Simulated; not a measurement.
# WS2/WS2/WS2 (multilayer of trigonal-prismatic sheets): the gap up the ladder of methods, part 2 of 2

What gap does each level of theory give for WS2/WS2/WS2 (multilayer of trigonal-prismatic sheets), and in what time?

Density functionals, hybrids and G0W0, plane waves, PAW. Known limits of the many-body steps: finite bands, screening cutoff and k mesh; no spin-orbit coupling in G0W0; screening cutoff under 40 eV in some runs.

So far. Step 3 (PBE+SOC on the 9×9×1 mesh): Over mesh and listed points the gap is 1.079 eV, from k = Γ to k = (0.167, 0.167, 0.000). The least direct gap found is 1.643 eV, at k = (0.333, 0.333, 0.000). On the 9×9×1 mesh alone the same run gives 1.181 eV, so that mesh misses an edge of PBE+SOC: 1.181 − 1.079 = +0.102 eV. PBE+SOC against PBE: 1.079 − 1.134 = −0.055 eV, with the same mesh, set of files (read in its fully relativistic form for the spin-orbit run) and cutoff, and both edges at the same k points.

### Step 5. G0W0@PBE, 9×9×1 mesh, 617 empty bands, screening to 70 eV

G0W0 replaces the xc potential by a self-energy built once from the orbitals of the start. Levels are corrected in the window of bands that the input names, at points of the mesh.

This step: G0W0 on PBE, plane waves, PAW.

Input file input.yaml:

```yaml
crystal:
  lattice:
    - [3.1558784816, 0.0, 0.0]
    - [-1.5779392408, 2.7330709363, 0.0]
    - [0.0, 0.0, 53.8]
  atoms:
    - { symbol: W, position: [0.3333333333, 0.6666666667, 0.3870100169] }
    - { symbol: S, position: [0.6666666667, 0.3333333333, 0.4162776184] }
    - { symbol: S, position: [0.6666666667, 0.3333333333, 0.3577055322] }
    - { symbol: W, position: [0.6666666667, 0.3333333333, 0.5] }
    - { symbol: S, position: [0.3333333333, 0.6666666667, 0.5292536339] }
    - { symbol: S, position: [0.3333333333, 0.6666666667, 0.4707463661] }
    - { symbol: W, position: [0.3333333333, 0.6666666667, 0.6129899831] }
    - { symbol: S, position: [0.6666666667, 0.3333333333, 0.6422944678] }
    - { symbol: S, position: [0.6666666667, 0.3333333333, 0.5837223816] }
  periodic: [true, true, false]
kpoints:
  mp_grid: { grid: [9, 9, 1] }
hamiltonian:
  xc: pbe
scf:
  occupations: { method: fixed }
  convergence: { dr2_threshold: 1.0e-10 }
gw:
  n_empty_bands: 617
  ecut_chi: 70.0
  qp_bands: [v3, c3]
  qp_kpoints: band_edges
  screening: { model: contour_deformation }
```

Launch:

```
dft run input.yaml --threads 3 --pin off --max-ram 92160MiB --backend cuda --events-out ev --progress --plain --runs-dir out --devices 1 --max-vram 13GiB
```

Numbers of over 12 decimals in the logs are rounded to 6 here.

The log of the run:

```text
GPUs: using 1 of 1 available (devices: 1).
[...]
GPU FFT provider: cuFFT
GPU libraries: cuBLAS 13.8.2, cuFFT 12.4.0, cuSOLVER 12.3.4
Crystal: 9 atoms, lattice volume = 464.038 Å³
Basis set: ecut = 420 eV, 8963 PW (Γ)
Bands: 48, of which v1, the nominal top of the filled ones, is band 39 counted from 1 (38 counted from 0)
Symmetry: 12 space group operations
[...]
k-points: 12 of 81 (time reversal used)
[...]
7    42     -2.9230   -15.0614    -4.0487   -19.6904  0.7434    -2.3345    -2.3428  root *
[...]
11    39     -5.6222   -18.9714     0.5744   -18.3608  0.7547    -5.6585    -5.6584  root
    11    40     -3.7698   -15.8590    -3.5171   -19.9233  0.7570    -3.2179    -3.2227  root
    11    41     -3.7564   -15.8553    -3.5057   -19.9285  0.7529    -3.1835    -3.1890  root
    11    42     -3.7563   -15.8586    -3.5058   -19.9319  0.7529    -3.1833    -3.1888  root
[key lines of the parts left out:]
SCF converged after 12 iterations
Free energy (F): -36574.142713 eV
Fermi energy:    -5.134113 eV
```

The job ended after 2.9 min (1 × NVIDIA H100 80GB HBM3 (shared by 6 runs) with 3 threads of AMD EPYC 7R13 (Zen 3), shared host; peak memory 3.4 GiB).

Numbers from this step:

| Property | Result |
| --- | --- |
| bands summed | 656 |
| plane waves in the screening matrix | 601 |
| G0W0 gap over the corrected points | 1.722 eV |
| k of the valence top | 0, 0, 0 |
| k of the conduction bottom | 0.1111, 0.2222, 0 |
| starting gap on the mesh | 1.236 eV |
| Z at the valence top | 0.7543 |
| Z at the conduction bottom | 0.7604 |
| least direct G0W0 gap over the corrected points | 2.436 eV |

Over 9 of 12 irreducible mesh points the G0W0 gap is 1.722 eV, from k = Γ to k = (0.111, 0.222, 0.000). The PBE gap of this run on the mesh is 1.236 eV. The two states that bound the G0W0 gap lie that far apart at the start, so the correction of the gap is 1.722 − 1.236 = +0.486 eV. The program's warnings for this run: eigensolver not converged.

### Step 6. All levels together

Each gap is the least one over the points named; times are wall times on shared hosts, not benchmarks. A G0W0 time includes the run's own self-consistent start. Runs with listed points see these and the mesh alone, so an edge that moves elsewhere is missed. Rows marked * are further runs, not shown as steps, whose inputs differ from the G0W0 step on the same start in the columns given; solver thresholds can differ too.

```tsv
level	mesh	files, cutoff	bands summed, screening	points	gap (eV)	valence top	conduction bottom	least direct gap (eV)	time
PBE	9×9×1	soft_2 PAW, 420 eV	-	mesh and path	1.134	Γ	(0.167, 0.167, 0.000)	1.852	12 s
PBE+SOC	9×9×1	soft_2 PAW, 420 eV	-	mesh and listed points	1.079	Γ	(0.167, 0.167, 0.000)	1.643	11 s
HSE06	9×9×1	soft_2 PAW, 420 eV	-	mesh and listed points	1.677	Γ	(0.167, 0.167, 0.000)	2.340	75 s
G0W0@PBE*	9×9×1	soft_2 PAW, 420 eV	285, 38 eV	9 of 12 irreducible mesh points	1.675	Γ	(0.111, 0.222, 0.000)	2.462	49 s
G0W0@PBE	9×9×1	soft_2 PAW, 420 eV	656, 70 eV	9 of 12 irreducible mesh points	1.722	Γ	(0.111, 0.222, 0.000)	2.436	2.9 min
```

### Step 7. Summary of results

```yaml
pbe_over_mesh_and_path: 1.134 eV
pbe_soc_over_mesh_and_listed_points: 1.079 eV
hse06_over_mesh_and_listed_points: 1.677 eV
g0w0_pbe_656_bands_9x9x1_over_9_of_12_irreducible_mesh_points: 1.722 eV
known_limits: finite bands, screening cutoff and k mesh; no spin-orbit coupling in G0W0; screening cutoff under 40 eV in some runs
```

The rows run from 1.079 eV (PBE+SOC) to 1.722 eV (G0W0@PBE (656 bands, 9×9×1)). They differ in bands and screening cutoff of G0W0 and the points over which the gap was sought as well as in level, so only pairs that share these are like for like. PBE+SOC against PBE: 1.079 − 1.134 = −0.055 eV, with the same mesh, set of files (read in its fully relativistic form for the spin-orbit run) and cutoff, and both edges at the same k points. The spin-orbit run sees mesh and listed points alone, so its gap is an upper bound: the coupling can move an edge off these points, the more so as this crystal has no centre of inversion, and the change over the zone, its sign included where it is small, is not known. HSE06 against PBE: 1.677 − 1.134 = +0.543 eV, with the same mesh, files and cutoff, and both edges at the same k points. G0W0@PBE (656 bands, 9×9×1) moves the gap of its own start on the mesh by 1.722 − 1.236 = +0.486 eV, between the same two levels. Over mesh and path, PBE puts the conduction bottom at k = (0.167, 0.167, 0.000), where no G0W0 correction was computed. The G0W0 gap over the whole zone is therefore not known from this run; at its settings it can only be equal to or under the 1.722 eV found, and no correction is carried over from another point. For the start itself the gap is 1.134 eV over mesh and path and 1.236 eV on the mesh of the G0W0 run. What spin-orbit coupling does to the G0W0 levels was not computed, so no sum with the G0W0 gap is formed. For G0W0@PBE: from 285 bands and 38 eV to 656 bands and 70 eV the gap moves by 1.722 − 1.675 = +0.047 eV; bands and screening cutoff rise together, so their parts are not told apart. Two runs can't test a law of convergence, so the limit is not known. For G0W0@PBE (656 bands, 9×9×1): the program's warnings for this run: eigensolver not converged. The G0W0 runs are scalar-relativistic. No pair of G0W0 runs that differ in the mesh alone is shown (9×9×1 is a supercell whose nearest images lie 28 Å apart), so the error from the mesh is not known here. G0W0 is shown with one set of atomic data (soft_2 PAW), so the error from the files is not known here. A screening cutoff under 40 eV is crude: G0W0@PBE with 285 bands at 38 eV.

[Paths, hosts, dates, memory and timing lines, banners, echoed tables and standing remarks are left out of the program output.]

[Logs are printed without paths, hosts, clocks, repeated set-up lines and the standing remarks that a program may print on its own settings, such as how far it seeks lower states.]

[Runs of the session that timed out or met a known fault of the program may be left out.]

[Cells called generated may have been cut or substituted from an entry of the Crystallography Open Database or the Materials Project.]

[Hosts, paths, dates, database ids (printed as entryN), source tags and the programs' standing remarks are cut or masked in the printed files.]
